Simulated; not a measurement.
**Pt(111) / 1 layer Os(0001) / Pt(111): resistance against film thickness**

Aim: what a thin film of another metal adds to the resistance, first Pt(111) / 1 layer Os(0001) / Pt(111).

Calculated with an electronic-structure code; plane-wave DFT, LDA, PAW files; ballistic transport by layer matching (Landauer), zero bias; PAW set soft_1.

Report form: the programs' logs are mostly left out.

**1. Starting point**

The cell holds 9 atoms: 8 Pt and 1 Os. Its edges and angles: a = 2.773 Å, b = 2.773 Å, c = 20.213 Å, α = 90.0°, β = 90.0°, γ = 120.0°. It derives from Pt and Os. Regions: lead, 8 atoms (8 Pt); films, 1 atom (1 Os). The structure is stacked along c, and the current runs across the ab planes.

**2. With 1 layer**

The film is laid into the lead at the lead's in-plane lattice, and the cell closes on the lead's own image. The mesh across the current, 30×30, is finer than the density's, because channels open and close sharply across the zone. Energies from -1 to 1 eV in steps of 0.036 eV cover the slope of the Fermi function at 300 K, so the program can form a conductance.

The input, input.yaml:

```yaml
crystal:
  lattice:
    - [2.7731313745, 0.0, 0.0]
    - [-1.3865656872, 2.4016022183, 0.0]
    - [0.0, 0.0, 20.2134970771]
  atoms:
    - { symbol: Pt, position: [0.0, 0.0, 0.0560084254] }
    - { symbol: Pt, position: [0.3333333333, 0.6666666667, 0.1680252762] }
    - { symbol: Pt, position: [0.6666666667, 0.3333333333, 0.2800421269] }
    - { symbol: Pt, position: [0.0, 0.0, 0.3920589777] }
    - { symbol: Os, position: [0.3333333333, 0.6666666667, 0.5] }
    - { symbol: Pt, position: [0.6666666667, 0.3333333333, 0.6079410223] }
    - { symbol: Pt, position: [0.0, 0.0, 0.7199578731] }
    - { symbol: Pt, position: [0.3333333333, 0.6666666667, 0.8319747238] }
    - { symbol: Pt, position: [0.6666666667, 0.3333333333, 0.9439915746] }
kpoints:
  mp_grid: { grid: [15, 15, 2] }
hamiltonian:
  xc: lda
  pseudopotentials: { kind: paw, paw: { folder: soft_1 }, xc_functional: pbe }
scf:
  occupations: { method: fermi_dirac, width: 0.1 }
output:
  transmission: { leads: [[0, 1]], kmesh: [30, 30], e_range: [-1.0, 1.0], de: 0.036 }
  write_potential: true
  write_density: true
  volumetric_format: npy
  elf: true
```

On the command line:

```bash
$ dft run input.yaml --threads 4 --pin off --max-ram 8192MiB --backend cpu --events-out ev --progress --plain --runs-dir out
```

Elapsed: 1.9 min, on 4 threads of Intel Xeon Platinum 8375C at 2.90GHz (Ice Lake), shared host; peak memory 0.91 GiB.

This step gave:

| Quantity | Value |
| --- | --- |
| free energy | -109089.6952 eV |
| energy at zero smearing | -109089.4853 eV |
| Fermi energy | 23.39 eV |
| cell area | 6.660 Å² |
| step of the lead's potential | 3.5 meV |
| ballistic conductance of the lead | 2.05e15 S/m² |
| estimated errors of the lead's conductance | 0, 2.8, 1.2 % (band edges, k-mesh, distance from neutral) |
| lead conductance per cell | 1.764 G₀ |
| conductance of the junction | 1.02e15 S/m² |
| junction conductance per cell | 0.8736 G₀ |
| estimated errors of the junction's conductance | 0.3, 0, 3.6, 2.5, 1.1 % (energy step, band edges, k-mesh, leads' steps, distance from neutral) |
| area resistance that the stack adds (contact term taken off, spin by spin) | 0.4968 fΩ m² |

Per spin. Transmission, zone mean against energy, zero at the Fermi level:

```
energy (eV)  transmission, zone mean
     -1.000                    0.863
     -0.928                    0.837
     -0.856                    0.868
     -0.784                    0.872
     -0.712                    0.887
     -0.676                    0.894
     -0.604                    0.924
     -0.532                    0.950
     -0.460                    0.956
     -0.388                    0.942
     -0.316                    0.969
     -0.244                    0.959
     -0.172                    0.984
     -0.136                    0.990
     -0.100                    0.980
     -0.028                    0.903
      0.008                    0.881
      0.080                    0.756
      0.152                    0.694
      0.224                    0.612
      0.296                    0.575
      0.368                    0.539
      0.440                    0.515
      0.512                    0.434
      0.584                    0.453
      0.656                    0.488
      0.692                    0.501
      0.764                    0.521
      0.836                    0.599
      0.908                    0.604
      0.980                    0.603
```

Per spin. Table of open channels, zone mean, lead by energy, zero at the Fermi level:

```
energy (eV)  open channels, zone mean, lead
     -1.000                            1.59
     -0.928                            1.51
     -0.856                            1.57
     -0.784                             1.6
     -0.712                            1.64
     -0.676                            1.65
     -0.604                            1.71
     -0.532                            1.74
     -0.460                            1.73
     -0.388                            1.74
     -0.316                            1.80
     -0.244                            1.98
     -0.172                            2.10
     -0.100                            1.98
     -0.028                            1.82
      0.008                            1.80
      0.080                            1.54
      0.152                            1.38
      0.224                            1.19
      0.296                            1.06
      0.368                           0.923
      0.440                           0.877
      0.512                           0.623
      0.584                           0.643
      0.656                            0.67
      0.692                            0.67
      0.764                           0.737
      0.836                            0.71
      0.908                           0.683
      0.980                           0.697
```

Transmission over k1 and k2. At 0.0080 eV from the Fermi level.

Ten even steps from '_' (0.00) to '@' (1.53), each cell a mean:
```
++##%%++++%%@@@@@@@@@@%%++==##%%##..--**++++%%%%####--**==..
==++%%##++**####++++++****++##@@**--==****..++++++**::--**++
****--##--####**++====++####**--##--**##++..--....____::--++
%%@@++%%**####**++--..::==**####**%%++%%%%##@@==..____==%%##
@@@@%%**##****####========**####****##**@@@@%%##++::__==**%%
@@@@@@::**++++%%##**++++==++**##%%++++++--%%@@@@%%%%::::%%%%
%%@@@@..++::..******++==--==++******==::----**@@@@##::----**
##@@%%==++::__**++++++==----==++++++++==__--==##%%@@******++
++**==%%**++--**++==------::::--------==++--++**##++++++----
==++==####****##**++==--::......::::--==++******####++++==--
**##@@%%--####%%##**++==--..______::--==++**##%%##**--%%@@##
++++++++**####**##**++++--::..____..::--==++**##**##**##++**
==::--++==**##**++==**==------::::::------==++**==**##%%--++
**++++****%%##**++--..++========--::--========**__--******%%
%%++====--%%@@@@====::..++******++==--==++******..::++..@@@@
@@##**::::%%%%@@@@**--====++##****++====++**####====++..@@@@
@@%%**--__==**%%@@@@%%******##%%%%**++++++++##%%******++@@@@
%%####==____--++%%%%@@%%**##**##****--....::++**######%%**@@
##++==--______..==--++##++==##--**##**++====++**##**--##--##
++++**::::==++====..****++--**%%######**------**####**%%**++
==::==**--%%####%%==++**--..##%%**--++%%@@@@@@@@%%**==++%%##
**++::++**%%%%@@%%%%##**++..##**##::**##%%@@@@@@@@%%**++--##
```
Columns: k1 (b1) from -0.5 to 0.467; rows upwards: k2 (b2) from -0.5 to 0.467.

Open channels over k1 and k2. At 0.0080 eV from the Fermi level.

Ten even steps from '0' (0.00) to '9' (3.00), each cell a mean:
```
999655779777559996655569665556
688865886668558986653364445336
663976665336667794665365006536
665666664333366666476664100366
669666666333346666678668524368
699363666633336666364897666567
669333335664336663333377664336
669553333466536663333357866536
663663433335666663333346645666
884866644444666664444466666688
799966666666666666666666667999
999686666555556666655555666959
666654664333336666653333446636
663665965333336663665333336686
663356685333336663356643333396
665556669735356663334665535398
696353697787666663333366666697
666300156668566666333356666676
664540056466548666553356666836
663353346335667995574447758977
864446686444669984488898844699
796666676666669796666676666679
```
Columns: k1 (b1) from -0.5 to 0.467; rows upwards: k2 (b2) from -0.5 to 0.467.

ELF in the ca plane at fractional y = 0.667, with atoms of Pt and Os within 0.2 Å of it. It is the smooth field of the valence electrons, not physical close to the nuclei.

Ten even steps from '0' (0.13) to '9' (0.58), each cell a mean:
```
66422233222466432356633344433356532346642223
66422233222466432256633344433356532346642223
44322455422344322244433345433345422234432235
22224799732223211122233489953323211122222369
22225999842222100012232798983322100012222489
22225999842222100012232798983322100012222489
32224899742222210122233589953322211122222379
44222466422244322244433346533334422234432246
```
Columns run along c (16.0 Å, from fractional 0.05 to 0.84 of the cell), rows up along a (2.8 Å). Atoms in or near the plane, at fractional coordinates: Pt at (0.17, 0.33), Os at (0.50, 0.33), Pt at (0.83, 0.33).

Valence density in the ca plane at fractional y = 0.667, with atoms of Pt and Os within 0.2 Å of it. It is the smooth field of the valence electrons, not physical close to the nuclei.

Values in units of 1e0 e/Å³, 5 rows by 16 columns, each cell a mean:
```
1.5 0.3 0.4 0.3 1.4 0.8 1.0 1.3 0.3 0.4 0.5 1.7 0.5 1.5 0.8 0.3
0.9 0.4 1.4 0.4 0.9 0.6 0.6 0.8 0.6 1.2 0.4 1.1 0.4 0.9 0.5 0.9
0.3 1.1 7.2 1.4 0.4 0.3 0.3 0.4 2.0 5.5 0.6 0.4 0.2 0.3 0.3 4.1
0.3 1.4 8.8 1.7 0.3 0.2 0.2 0.3 2.5 6.6 0.7 0.3 0.2 0.3 0.3 5.0
0.7 0.6 2.7 0.6 0.6 0.4 0.5 0.7 0.9 2.2 0.5 0.7 0.3 0.7 0.5 1.6
```
Columns run along c (16.0 Å, from fractional 0.05 to 0.84 of the cell), rows up along a (2.8 Å). Atoms in or near the plane, at fractional coordinates: Pt at (0.17, 0.33), Os at (0.50, 0.33), Pt at (0.83, 0.33).

Electrostatic potential energy in the ca plane at fractional y = 0.667, with atoms of Pt and Os within 0.2 Å of it. With pseudopotentials it is smooth inside the atoms' cores, unlike the true potential.

Ten even steps from '0' (-47 eV) to '9' (26 eV), each cell a mean:
```
56899999999865799865689998999865689975579999
56899999999855799865689998999865689975579999
77999866899877899987899876689987799987789986
99998411489999999999999621268999999999999852
99996100169999999999998400038999999999999720
99996100169999999999998400038999999999999720
99997311489999999999999620158999999999999841
77999755799987899987899865689987899987789986
```
Columns run along c (16.0 Å, from fractional 0.05 to 0.84 of the cell; values clipped at the 3rd and 97th percentile), rows up along a (2.8 Å). Atoms in or near the plane, at fractional coordinates: Pt at (0.17, 0.33), Os at (0.50, 0.33), Pt at (0.83, 0.33).

The lead's potential steps by 3.5 meV from period to period, small in itself. The program estimates the junction's conductance to 3.6 % from the k-mesh, 1.1 % from the leads' distance from neutral and 2.5 % from their steps.

By hand: 1/G − 1/G_lead = 1/1.016 − 1/2.053 = 0.497 fΩ m² with G in 10¹⁵ S/m².

**3. With 3 layers, k-mesh 15×15×1, film layers 3**

The stack now holds 3 film layers; the k-mesh follows the cell, and the energies span -0.27 to 0.27 eV.

System of this step: Pt(111) / 3 layers Os(0001) / Pt(111). The cell holds 11 atoms: 8 Pt and 3 Os. Its edges and angles: a = 2.773 Å, b = 2.773 Å, c = 24.412 Å, α = 90.0°, β = 90.0°, γ = 120.0°. It derives from Pt and Os. Regions: lead, 8 atoms (8 Pt); films, 3 atoms (3 Os). The structure is stacked along c, and the current runs across the ab planes.

The input, input.yaml:

```yaml
crystal:
  lattice:
    - [2.7731313745, 0.0, 0.0]
    - [-1.3865656872, 2.4016022183, 0.0]
    - [0.0, 0.0, 24.4124546601]
  atoms:
    - { symbol: Pt, position: [0.0, 0.0, 0.0463749409] }
    - { symbol: Pt, position: [0.3333333333, 0.6666666667, 0.1391248228] }
    - { symbol: Pt, position: [0.6666666667, 0.3333333333, 0.2318747047] }
    - { symbol: Pt, position: [0.0, 0.0, 0.3246245865] }
    - { symbol: Os, position: [0.3333333333, 0.6666666667, 0.413999685] }
    - { symbol: Os, position: [0.6666666667, 0.3333333333, 0.5] }
    - { symbol: Os, position: [0.3333333333, 0.6666666667, 0.586000315] }
    - { symbol: Pt, position: [0.6666666667, 0.3333333333, 0.6753754135] }
    - { symbol: Pt, position: [0.0, 0.0, 0.7681252953] }
    - { symbol: Pt, position: [0.3333333333, 0.6666666667, 0.8608751772] }
    - { symbol: Pt, position: [0.6666666667, 0.3333333333, 0.9536250591] }
kpoints:
  mp_grid: { grid: [15, 15, 1] }
hamiltonian:
  xc: lda
  pseudopotentials: { kind: paw, paw: { folder: soft_1 }, xc_functional: pbe }
scf:
  occupations: { method: fermi_dirac, width: 0.1 }
output:
  transmission:
    leads: [[0, 1]]
    kmesh: [30, 30]
    e_range: [-0.27, 0.27]
    de: 0.036
  write_potential: true
  write_density: true
  volumetric_format: npy
```

Elapsed: 67 s, on 4 threads; peak memory 0.9 GiB; 3.8 min of CPU time.

Numbers from this step:

- free energy: -131328.8309 eV
- energy at zero smearing: -131328.6018 eV
- Fermi energy: 23.77 eV
- step of the lead's potential: 6.2 meV
- ballistic conductance of the lead: 2.04e15 S/m²
- estimated errors of the lead's conductance: 0, 2.8, 1.7 % (band edges, k-mesh, distance from neutral)
- lead conductance per cell: 1.753 G₀
- conductance of the junction: 7.05e14 S/m²
- junction conductance per cell: 0.6063 G₀
- estimated errors of the junction's conductance: 0.1, 0.2, 4.7, 4.7, 1.5 % (energy step, band edges, k-mesh, leads' steps, distance from neutral)
- area resistance that the stack adds (contact term taken off, spin by spin): 0.9274 fΩ m²

Per spin. The transmission, zone mean by energy, zero at the Fermi level:

```
energy (eV)  transmission, zone mean
     -0.270                    0.730
     -0.234                    0.725
     -0.198                    0.736
     -0.162                    0.712
     -0.126                    0.693
     -0.090                    0.656
     -0.054                    0.645
     -0.018                    0.614
      0.018                    0.602
      0.054                    0.562
      0.090                    0.503
      0.126                    0.454
      0.162                    0.431
      0.198                    0.414
      0.234                    0.393
      0.270                    0.363
```

The conductance of the junction is 7.1e14 S/m², 31 % under the 1.0e15 S/m² of the last finished run.

**4. With 5 layers, k-mesh 15×15×1, film layers 5**

The stack now holds 5 film layers; the k-mesh follows the cell, and the energies span -0.27 to 0.27 eV.

System of this step: Pt(111) / 5 layers Os(0001) / Pt(111). The cell holds 13 atoms: 8 Pt and 5 Os. Cell: a = 2.773 Å, b = 2.773 Å, c = 28.611 Å, α = 90.0°, β = 90.0°, γ = 120.0°. It derives from Pt and Os. Regions: lead, 8 atoms (8 Pt); films, 5 atoms (5 Os). The structure is stacked along c, and the current runs across the ab planes.

input.yaml, the sections that differ from step 3:

```yaml
crystal:
  lattice:
    - [2.7731313745, 0.0, 0.0]
    - [-1.3865656872, 2.4016022183, 0.0]
    - [0.0, 0.0, 28.611412243]
  atoms:
    - { symbol: Pt, position: [0.0, 0.0, 0.039569041] }
    - { symbol: Pt, position: [0.3333333333, 0.6666666667, 0.1187071229] }
    - { symbol: Pt, position: [0.6666666667, 0.3333333333, 0.1978452048] }
    - { symbol: Pt, position: [0.0, 0.0, 0.2769832867] }
    - { symbol: Os, position: [0.3333333333, 0.6666666667, 0.3532418621] }
    - { symbol: Os, position: [0.6666666667, 0.3333333333, 0.4266209311] }
    - { symbol: Os, position: [0.3333333333, 0.6666666667, 0.5] }
    - { symbol: Os, position: [0.6666666667, 0.3333333333, 0.5733790689] }
    - { symbol: Os, position: [0.3333333333, 0.6666666667, 0.6467581379] }
    - { symbol: Pt, position: [0.6666666667, 0.3333333333, 0.7230167133] }
    - { symbol: Pt, position: [0.0, 0.0, 0.8021547952] }
    - { symbol: Pt, position: [0.3333333333, 0.6666666667, 0.8812928771] }
    - { symbol: Pt, position: [0.6666666667, 0.3333333333, 0.960430959] }
# kpoints, hamiltonian, scf, output: as in step 3
```

Wall time 80 s (4 threads); peak memory 1.1 GiB; 4.5 min of CPU time.

This step gave:

- free energy: -153567.8147 eV
- energy at zero smearing: -153567.5580 eV
- Fermi energy: 24.06 eV
- step of the lead's potential: 6.3 meV
- ballistic conductance of the lead: 2.05e15 S/m²
- estimated errors of the lead's conductance: 0, 2.8, 1.1 % (band edges, k-mesh, distance from neutral)
- lead conductance per cell: 1.766 G₀
- conductance of the junction: 6.43e14 S/m²
- junction conductance per cell: 0.5525 G₀
- estimated errors of the junction's conductance: 0, 0.1, 5.5, 6.2, 0.5 % (energy step, band edges, k-mesh, leads' steps, distance from neutral)
- area resistance that the stack adds (contact term taken off, spin by spin): 1.069 fΩ m²

Per spin. The transmission, zone mean by energy, zero at the Fermi level:

```
energy (eV)  transmission, zone mean
     -0.270                    0.615
     -0.234                    0.616
     -0.198                    0.624
     -0.162                    0.600
     -0.126                    0.596
     -0.090                    0.579
     -0.054                    0.556
     -0.018                    0.561
      0.018                    0.565
      0.054                    0.505
      0.090                    0.473
      0.126                    0.478
      0.162                    0.478
      0.198                    0.487
      0.234                    0.447
      0.270                    0.444
```

The conductance of the junction is 6.4e14 S/m², 8.9 % under the 7.1e14 S/m² of the last finished run, no more than the error estimates, leads' steps apart, of 4.7 and 5.5 % together.

(Continued in part 2 of 2.)

[Logs are printed without paths, hosts, clocks, repeated set-up lines and the standing remarks that a program may print on its own settings, such as how far it seeks lower states.]

[Hosts, paths, dates, database ids (printed as entryN), source tags and the programs' standing remarks are cut or masked in the printed files.]
